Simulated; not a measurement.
# Phonon-limited resistivity of Zn (P6_3/mmc), part 2 of 4

Aim: how strongly do electrons couple to phonons in Zn (P6_3/mmc), and what resistivity does that give?

DFT PBE, scalar-relativistic, plane waves, PAW.

So far. Step 3 (Relaxing cell and atoms): The largest force is now zero by symmetry and the largest stress component 0.017 GPa. Step 4 (Tight relaxation): The largest force is now zero by symmetry and the largest stress component 0.0020 GPa, small enough for phonons. The relaxed cell has a = 2.620, c = 5.204 Å (conventional setting).

### Step 5. Phonons by linear response: q 2×2×1, k 8×8×3

Couplings are defined for a stable lattice alone, so phonons come first.

input.yaml reads:

```yaml
crystal:
  lattice:
    - [2.6204719222, 0.0, 0.0]
    - [-1.3102359611, 2.2693952545, 0.0]
    - [0.0, 0.0, 5.2037330355]
  atoms:
    - { symbol: Zn, position: [0.3333333333, 0.6666666667, 0.25] }
    - { symbol: Zn, position: [0.6666666667, 0.3333333333, 0.75] }
kpoints:
  mp_grid: { grid: [8, 8, 3] }
hamiltonian:
  xc: pbe
scf:
  occupations: { method: methfessel_paxton, width: 0.2 }
output:
  eigenvalues: true
phonons:
  method: dfpt
  qmesh: [2, 2, 1]
  temperatures: { t_max: 1000, t_step: 50 }
  qpath:
    path:
      - [[0.0, 0.0, 0.0], [0.5, 0.0, 0.0], [0.33333333, 0.33333333, 0.0], [0.0, 0.0, 0.0], [0.0, 0.0, 0.5], [0.5, 0.0, 0.5], [0.33333333, 0.33333333, 0.5], [0.0, 0.0, 0.5]]
      - [[0.5, 0.0, 0.5], [0.5, 0.0, 0.0]]
      - [[0.33333333, 0.33333333, 0.5], [0.33333333, 0.33333333, 0.0]]
    npoints: 10
```

Command:

```sh
> dft run input.yaml --threads 4 --pin off --max-ram 10240MiB --backend cpu --events-out ev --progress --plain --runs-dir out
```

Numbers of over 12 decimals in the logs are rounded to 6 here.

The log of the run:

```text
[...]
Crystal: 2 atoms, lattice volume = 30.946 Å³
Basis set: ecut = 420 eV, 623 PW (Γ), exchange–correlation on 36×36×72 points (8 copies of the dense FFT grid, shifted against one another)
Bands: 16, of which v1, the nominal top of the filled ones, is band 12 counted from 1 (11 counted from 0)
Symmetry: 24 space group operations
k-points: 20 of 192
[...]
SCF iter   1: F=—  HF=-6638.025508 eV  |F-HF|=—  |Δ(HF+E_count)|=         —  Δρ=8.54e-4  dr2=1.09e-4  ethr=1.77e-3  ⟨swp⟩=4.8  Hψ=1553  notcnv=0
[...]
SCF iter   9: F=-6638.025784 eV  HF=-6638.025784 eV  |F-HF|=0.00e0  |Δ(HF+E_count)|=  7.28e-12  S|Δr|=    0.00e0  Δρ=8.70e-8  dr2=1.22e-12  ethr=1.00e-12  ⟨swp⟩=5.5  Hψ=1438  notcnv=0
SCF 1 converged in 9 iterations: F = -6638.025784 eV  dr2 = 1.22e-12
[...]
NSCF: frozen V_eff on 20 k-points
WARN: eigensolver did not converge in 2 slots of this pass, the one above among them; of largest residual over every band (k=1): 1 band(s) unlocked (lowest unlocked band 15, counted from 0; max residual 4.33e-4 eV among the unlocked bands, 4.33e-4 eV over every band); of lowest unlocked band (k=0): band 15
[...]
DFPT response loops at q = (0, 0, 0) (fractional): preconditioner auto → Kerker (q_TF=auto, 2.615 Å⁻¹) (partly filled bands, converged f_vac=0.000); β = 1.00, the filter's whole step (`scf.mixing.beta` (0.50) is not read by the response loops under this deck's `scf.mixing.preconditioner`; to damp them name `kerker` or `kerker_dos`, under which they read `scf.mixing.beta`, and type it under 1.00, their step now; both keys bind the ground state too); Broyden in place of MSR1
[...]
SCF converged after 9 iterations
Stability not checked: this state was not tested for a lower state beside it, because cold or Methfessel-Paxton smearing, or corrected tetrahedra, fill the levels in a way that the test cannot read (fill_not_monotonic; see scf.lower_state_search)
Free energy (F): -6638.025784 eV
[...]
Internal energy: -6638.020894 eV  (E = F + TS)
E sigma→0 (E₀):  -6638.024562 eV
Entropy (-TS):   -0.004891 eV (-2.445 meV/atom)
Fermi energy:    10.768237 eV
[...]
--- Band table (eV; the first three rows and the last of 20) ---
  k-point 0: bands = [... 8 lower, 3.5847, 3.7272, 3.7272, 6.9652, 7.0178, 22.0525, 25.9208, 29.3143]
  k-point 1: bands = [... 8 lower, 3.6265, 3.6972, 3.6972, 3.9389, 11.4557, 17.0114, 29.8770, 29.8770]
  k-point 2: bands = [... 8 lower, 3.5353, 3.5480, 3.7245, 7.2650, 7.6826, 22.5885, 23.9789, 26.0713]
  k-point 19: bands = [... 8 lower, 3.6488, 3.7042, 10.6220, 10.7437, 12.7528, 12.7803, 14.6197, 16.3651]
--- Phonons (Γ-DFPT): 2 representative perturbations + reference (Σ response iterations 8) ---
  ASR residual: 3.050e-5 → 0.000e0 eV/Å²; symmetrization residual: 1.832e-12 eV/Å²
  ASR residual per site (eV/Å²): 3.05e-5 3.05e-5
  Γ frequencies (cm⁻¹): 0.00 0.00 0.00 54.08 54.08 104.06
--- Phonons (arbitrary-q DFPT): 2 irreducible q on the 2×2×1 mesh ---
  q = [0.0000, 0.0000, 0.0000] (star 1, of the zone-centre solve; hermiticity 5.34e-14, symmetrization 1.41e-12): -0.00 0.00 0.00 54.08 54.08 104.06
  q = [0.0000, -0.5000, 0.0000] (star 3, 3 solved perturbations on 42 of 192 k-point pairs; hermiticity 3.15e-13, symmetrization 4.23e-14): 33.00 50.72 118.75 121.29 217.94 224.56
  sum rule: each row above includes the acoustic sum rule's correction from the zone centre's row sums; it moved no ω² by more than (0.36 cm⁻¹)²
  mesh force constants: q→R imaginary residual 1.49e-18; ASR residual 3.050e-5 → 0.000e0 eV/Å²; symmetrization residual 1.335e-15 eV/Å²
  interpolated dispersion: 93 rows × 6 modes
  density of states and harmonic sums: on the 28×28×12 q-mesh, interpolated from the force constants of a 2×2×1 supercell (no non-analytic term)
  largest difference from the sums on the solved wave vectors: F 1.30e-1 eV, S 1.95e-4 and C_V 6.46e-5 eV/K
  zero-point energy: 0.042701 eV/cell   skipped modes (ω ≤ 0): 3   left out of the sums: 5.31e-5 of the cell's modes: C_V's classical limit lies that fraction below 3 k_B per atom; for a crystal, a wire or a layer, F and S can be off by more, and a phonons.interpolated_qmesh denser along its periods is the remedy for the sampling
```

The job ended after 3.6 s (4 threads of Arm Neoverse V2, shared host; peak memory 0.41 GiB).

The column dr2 measures how far the density is from self-consistency, as an energy; F and HF (Harris–Foulkes) agree once it is small.

Numbers from this step:

- zero point energy: 0.04270 eV/cell
- share of imaginary modes in the plain interpolation between solved wavevectors: 0
- highest frequency, solved or plainly interpolated: 224.6 cm⁻¹
- Debye temperature (second moment): 242 K

Solved on the 2×2×1 mesh alone; all other wavevectors are interpolated, and an axis with one point has no dispersion of its own. The phonon branches at the labelled points (cm⁻¹):

```
    point  branch 1  branch 2  branch 3  branch 4  branch 5  branch 6
        Γ         0         0         0        54        54       104
  halfway        26        81        86        92       156       161
        M        33        51       119       121       218       225
  halfway        35        45       147       147       210       215
        K        37        37       186       188       188       191
  halfway        29        74       106       110       170       171
        Γ         0         0         0        54        54       104
  halfway        21        21        40        50        50        96
        A        38        38        38        38        74        74
  halfway        60        60        89        89       159       159
        L        43        43       120       120       221       221
  halfway        40        40       147       147       213       213
        H        37        37       188       188       188       188
  halfway        56        56       108       108       170       170
        A        38        38        38        38        74        74
jump to L        43        43       120       120       221       221
  halfway        36        48       119       121       219       224
        M        33        51       119       121       218       225
jump to H        37        37       188       188       188       188
  halfway        37        37       187       188       188       190
        K        37        37       186       188       188       191
```

The phonon branches as a text plot (rows in cm⁻¹):

```
    220 |       ****                      ****            ****
    211 |      *  ***                    *    *
    201 |     *     *  **                      * ***
    192 |     *      **  *                      *   *         ***
    182 |            **                 *                      **
    173 |                 *                    * *
    164 |    *      *  *                          *
    154 |    *                         *      *
    145 |          *    *  *                       * *
    136 |   *     *                   *      *
    126 |   *     *      *                  *       *
    117 |      ***          *            ***          *   ****
    108 |* *  *           *    *     *
     98 | **               * ** **      *
     89 | * **             ***         *             * *
     80 |   **             ***    * * *
     70 | ***             *  **    ***                ****
     61 |**   **         *  * *   *  ***             * *
     51 |  *    ***     *      ***  *   *           *   *  ***
     42 |          *** *     **  ***     ******* ***    ***
     33 |**   *************       *             *          ******
     23 |*  **             ** * **
     14 | **                 *  *
      5 |*                    **
         Γ       M    K        Γ   A       L    H       A|L M|H K
```

Lowest modes at the softest wavevector of the mesh. Modes at q = (0.000, 0.500, 0.000):

```
mode  frequency (cm⁻¹)
   1              33.0
   2              50.7
   3             118.8
   4             121.3
   5             217.9
   6             224.6
```

Displacements in mode 1 (33.0 cm⁻¹), the largest set to 1, in the home cell:
```
Zn1  0.00  0.00 -1.00
Zn2  0.00  0.00  1.00
```

Displacements in mode 3 (118.8 cm⁻¹), the largest set to 1, in the home cell:
```
Zn1 -1.00  0.00  0.00
Zn2  1.00  0.00  0.00
```

Among the solved wavevectors the lowest mode, translations apart, is 33 cm⁻¹, so these are real on this k mesh.

### Step 6. Coupling and resistivity: q 2×2×1, k 8×8×3, scattering 12×12×8

A first run on coarse meshes.

input.yaml, as its differences from that of step 5:

```diff
@@ -26 +26,6 @@
     npoints: 10
+  electrical_resistivity:
+    mesh: [12, 12, 8]
+    temperatures: [20.0, 50.0, 80.0, 100.0, 150.0, 200.0, 273.0, 300.0, 400.0, 500.0, 600.0, 800.0]
+  superconductivity: { mesh: [12, 12, 8], eliashberg_equations: false }
+  electron_occupations: "off"
```

The log of the run:

```text
[...]
Crystal: 2 atoms, lattice volume = 30.946 Å³
Basis set: ecut = 420 eV, 623 PW (Γ), exchange–correlation on 36×36×72 points (8 copies of the dense FFT grid, shifted against one another)
Bands: 16, of which v1, the nominal top of the filled ones, is band 12 counted from 1 (11 counted from 0)
Symmetry: 24 space group operations
k-points: 20 of 192
[...]
SCF iter   1: F=—  HF=-6638.025508 eV  |F-HF|=—  |Δ(HF+E_count)|=         —  Δρ=8.54e-4  dr2=1.09e-4  ethr=1.77e-3  ⟨swp⟩=4.8  Hψ=1553  notcnv=0
[...]
SCF iter   9: F=-6638.025784 eV  HF=-6638.025784 eV  |F-HF|=0.00e0  |Δ(HF+E_count)|=  7.28e-12  S|Δr|=    0.00e0  Δρ=8.70e-8  dr2=1.22e-12  ethr=1.00e-12  ⟨swp⟩=5.5  Hψ=1438  notcnv=0
SCF 1 converged in 9 iterations: F = -6638.025784 eV  dr2 = 1.22e-12
[...]
SCF iter   1: F=—  HF=-6638.025508 eV  |F-HF|=—  |Δ(HF+E_count)|=         —  Δρ=8.54e-4  dr2=1.09e-4  ethr=1.77e-3  ⟨swp⟩=4.8  Hψ=1553  notcnv=0
[...]
SCF iter   9: F=-6638.025784 eV  HF=-6638.025784 eV  |F-HF|=1.82e-12  |Δ(HF+E_count)|=  7.28e-12  S|Δr|=    0.00e0  Δρ=8.66e-8  dr2=1.21e-12  ethr=1.00e-12  ⟨swp⟩=3.1  Hψ=852  notcnv=0
SCF 2 converged in 9 iterations: F = -6638.025784 eV  dr2 = 1.21e-12
[...]
SCF converged after 9 iterations
[...]
Free energy (F): -6638.025784 eV
[...]
Internal energy: -6638.020894 eV  (E = F + TS)
E sigma→0 (E₀):  -6638.024562 eV
Entropy (-TS):   -0.004891 eV (-2.445 meV/atom)
Fermi energy:    10.768237 eV
[...]
--- Band table (eV; the first three rows and the last of 20) ---
  k-point 0: bands = [... 8 lower, 3.5847, 3.7272, 3.7272, 6.9652, 7.0178, 22.0525, 25.9208, 29.3143]
  k-point 1: bands = [... 8 lower, 3.6265, 3.6972, 3.6972, 3.9389, 11.4557, 17.0114, 29.8770, 29.8770]
  k-point 2: bands = [... 8 lower, 3.5353, 3.5480, 3.7245, 7.2650, 7.6826, 22.5885, 23.9789, 26.0713]
  k-point 19: bands = [... 8 lower, 3.6488, 3.7042, 10.6220, 10.7437, 12.7528, 12.7803, 14.6197, 16.3651]
[...]
ASR residual: 2.944e-5 → 0.000e0 eV/Å²; symmetrization residual: 1.832e-12 eV/Å²
  ASR residual per site (eV/Å²): 2.94e-5 2.94e-5
  Γ frequencies (cm⁻¹): 0.00 0.00 0.00 54.08 54.08 104.06
--- Phonons (arbitrary-q DFPT): 2 irreducible q on the 2×2×1 mesh ---
[...]
interpolated dispersion: 93 rows × 6 modes
[...]
--- Electrical resistivity: potentials and phonons of a 2×2×1 supercell ---
  scattering by harmonic phonons alone, with no dipole-dipole term; scattering by other electrons, impurities, surfaces and spin disorder is left out, and so is spin–orbit coupling
  the resistivity is that of a variational response, whose dependence on the energy is improved iteratively
  at the Fermi level of each mesh (of a tensor a third of its trace):
           mesh   spin    states/(eV spin)  plasma energy (eV)         λ      λ_tr    ħω_log (meV)
        12×12×8                     0.1888              8.5013    0.7912    0.7424           6.095
          6×6×4                     0.2315              8.7142    0.9968    0.9520           6.117
  resistivity on the deck's mesh, µΩ·cm:
     T (K)       trace/3  mesh converged            xx            yy            zz    lowest order   relaxation time
     20.00     2.6698e-1              no     2.4808e-1     2.4808e-1     3.0477e-1       3.4314e-1         2.8734e-1
     50.00      1.4847e0              no      1.3544e0      1.3544e0      1.7454e0        1.6146e0          1.5982e0
     80.00      2.7237e0              no      2.5175e0      2.5175e0      3.1362e0        2.9075e0          2.9504e0
    100.00      3.5437e0              no      3.2945e0      3.2945e0      4.0421e0        3.7637e0          3.8481e0
    150.00      5.5611e0              no      5.2083e0      5.2083e0      6.2666e0        5.8754e0          6.0580e0
    200.00      7.5452e0              no      7.0879e0      7.0879e0      8.4598e0        7.9578e0          8.2306e0
    273.00      1.0414e1              no      9.8008e0      9.8008e0      1.1639e1        1.0974e1          1.1370e1
    300.00      1.1470e1              no      1.0799e1      1.0799e1      1.2811e1        1.2086e1          1.2527e1
    400.00      1.5381e1              no      1.4492e1      1.4492e1      1.7159e1        1.6209e1          1.6805e1
    500.00      1.9306e1              no      1.8195e1      1.8195e1      2.1527e1        2.0358e1          2.1095e1
    600.00      2.3252e1              no      2.1916e1      2.1916e1      2.5925e1        2.4543e1          2.5404e1
    800.00      3.1204e1              no      2.9402e1      2.9402e1      3.4806e1        3.3002e1          3.4076e1
  mean free path at 20 K (of a tensor a third of its trace): 485 nm by what each carries, 403 by the Fermi surface alone
  Hall coefficient in a weak field at 20 K (a third of the trace): 7.701e-11 m³/C (as a tensor it moves by 14.4 % between the two finest meshes); by each state's relaxation time: 1.281e-10 m³/C; by a constant relaxation time: 1.997e-12 m³/C
[...]
the resistivity times a path that all electrons share, by the Fermi surface of the deck's mesh alone (a third of the trace): 1.058e-15 Ω·m²
  not converged in the mesh (λ; λ_tr; the resistivity at 20 K by 28.99 %; the resistivity at 50 K by 27.61 %; the resistivity at 80 K by 28.49 %; the resistivity at 100 K by 28.77 %; the resistivity at 150 K by 29.07 %; the resistivity at 200 K by 29.16 %; the resistivity at 273 K by 29.16 %; the resistivity at 300 K by 29.15 %; the resistivity at 400 K by 29.12 %; the resistivity at 500 K by 29.16 %; the resistivity [...]
  vibrations of 4 cells: unjudged by the run; compare a larger repeat
  the changes of the potential over all sites missed a rigid shift's by 0.00 % (the site terms' by 0.02 %)
  between the force constants' wavevectors the phonons are obtained by Fourier interpolation alone: phonons.electron_occupations is off
--- Superconductivity: potentials and phonons of a 2×2×1 supercell ---
  pairing by harmonic phonons, in the closed forms alone; spin fluctuations are left out, and so is spin–orbit coupling
           mesh         λ    ħω_log (meV)  μ* declared at (meV)
        12×12×8    0.7912           6.095                9.156
          6×6×4    0.9968           6.117                9.090
  λ by the species' shares of the modes' patterns: Zn 0.7912
  transition temperature on the deck's mesh (K), isotropic and anisotropic, restricted to the Fermi surface (FSR) and over the full bandwidth (FBW), and the last with the density of states resolved in a narrower window:
        μ*   McMillan   Allen–Dynes      iso. FSR      iso. FBW    aniso. FSR    aniso. FBW  narrow window
      0.08      3.685         3.898             -             -             -             -              -
      0.10      3.240         3.408             -             -             -             -              -
      0.12      2.813         2.946             -             -             -             -              -
      0.13      2.607         2.725             -             -             -             -              -
      0.14      2.407         2.511             -             -             -             -              -
      0.16      2.026         2.106             -             -             -             -              -
      0.20      1.348         1.393             -             -             -             -              -
  not judged without the Eliashberg equations: between neighbouring meshes, the two finest first, λ moves by 25.99 %
  vibrations of 4 cells: unjudged by the run; compare a larger repeat
[...]
```

The job ended after 35 s (4 threads; peak memory 0.55 GiB).

This step gave:

| Property | Result |
| --- | --- |
| resistivity at 300 K | 11.47 μΩ cm, mean of the axes |
| coupling constant λ | 0.7912 |
| density of states at the Fermi level | 0.1888 states/eV a spin and cell |
| log mean phonon energy ħω_log | 6.095 meV |
| transport coupling constant λ_tr | 0.5956, 0.5956, 1.036 (xx, yy, zz) |
| Drude plasma energy | 7.94, 7.94, 9.525 eV (xx, yy, zz) |
| resistivity times mean free path | 11.27, 11.27, 9.213 × 10⁻¹⁶ Ω m² (xx, yy, zz) |
| second-moment phonon energy ħω₂ | 9.156 meV |
| coupling λ by branch | 0.416, 0.249, 0.0276, 0.0255, 0.0351, 0.0381 (branches by rank of frequency) |

The Eliashberg function α²F has structure finer than the step of the table below, so its rows give means over 1 meV, whole bins alone (the curve runs from 0.109 to 27.7 meV). Peaks (meV: height): α²F 4.5: 0.865, 25.1: 0.252; α²F tr 4.5: 0.895, 25.1: 0.206.

Table of Eliashberg function α²F by phonon energy; means over each step:

```
phonon energy (meV)      α²F   α²F tr
                  1  0.00229   6.1e-4
                  2   0.0162  0.00689
                  3   0.0418   0.0247
                  4    0.312    0.285
                  5    0.549    0.607
                  6    0.348    0.380
                  7    0.239    0.214
                  8    0.177    0.136
                  9    0.121   0.0797
                 10   0.0536   0.0377
                 11   0.0392   0.0272
                 12   0.0307   0.0231
                 13   0.0297   0.0245
                 14   0.0301   0.0283
                 15   0.0404   0.0423
                 16   0.0413   0.0419
                 17   0.0456   0.0447
                 18   0.0505   0.0473
                 19   0.0520   0.0458
                 20   0.0549   0.0458
                 21   0.0505   0.0399
                 22   0.0491   0.0371
                 23   0.0458   0.0344
                 24   0.0851   0.0674
                 25    0.193    0.158
                 26    0.132    0.109
                 27   0.0731   0.0621
```

Some states were left unconverged by the eigensolver. By its own test the run is not converged in the mesh. λ = 0.791 and 11.5 μΩ cm at 300 K. The run's own test puts 29 % between its two finest meshes on the component of the resistivity at 300 K that moves most, so it is not converged. By the run's own test λ moves by 26 % between its two finest scattering meshes.

[end of part 2 of 4]

[Logs are printed without paths, hosts, clocks, repeated set-up lines and the standing remarks that a program may print on its own settings, such as how far it seeks lower states.]

[Hosts, paths, dates, database ids (printed as entryN), source tags and the programs' standing remarks are cut or masked in the printed files.]
